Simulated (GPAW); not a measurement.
Records of electronic-structure calculations.

```xyz
8
Lattice="2.870 0.000 0.000 0.000 2.870 0.000 0.000 0.000 24.045" Properties=species:S:1:pos:R:3 subject="Work function of a 8-layer slab of Fe(100) at several levels" method="GPAW, PAW setups; slab in vacuum (and 2 further levels or steps)" program="GPAW 26.7.0" settings_of_one_run="mode pw, cutoff 400 eV, PBE, k mesh (11, 11), fermi-dirac smearing, smearing width 0.1 eV, nbands 160, dipole on, probe 4.8 Å, collinear spin, starting moments 2.5 2.5 2.5 2.5 2.5 2.5 2.5 2.5 μB" cost="9 runs, 3.8 h in all on 1 thread of Intel Xeon Platinum 8488C (Sapphire Rapids), shared host (the runs of this entry)" notes="One magnetic start was tried; another order may lie lower. The in-plane lattice was kept as typed, which isn’t the functional’s own and leaves some strain; spin-orbit coupling and temperature are left out." work_function_both_faces="3.89 eV" dipole_along_the_normal="-0.0011 e Å, near the numerical noise"
Fe    1.435    1.435    7.000
Fe    0.000    0.000    8.435
Fe    1.435    1.435    9.870
Fe    0.000    0.000   11.305
Fe    1.435    1.435   12.711
Fe    0.000    0.000   14.126
Fe    1.435    1.435   15.576
Fe    0.000    0.000   16.948
```

[Logs are printed without paths, hosts, clocks, repeated set-up lines and the standing remarks that a program may print on its own settings, such as how far it seeks lower states.]

[Hosts, paths, dates, database ids (printed as entryN), source tags and the programs' standing remarks are cut or masked in the printed files.]
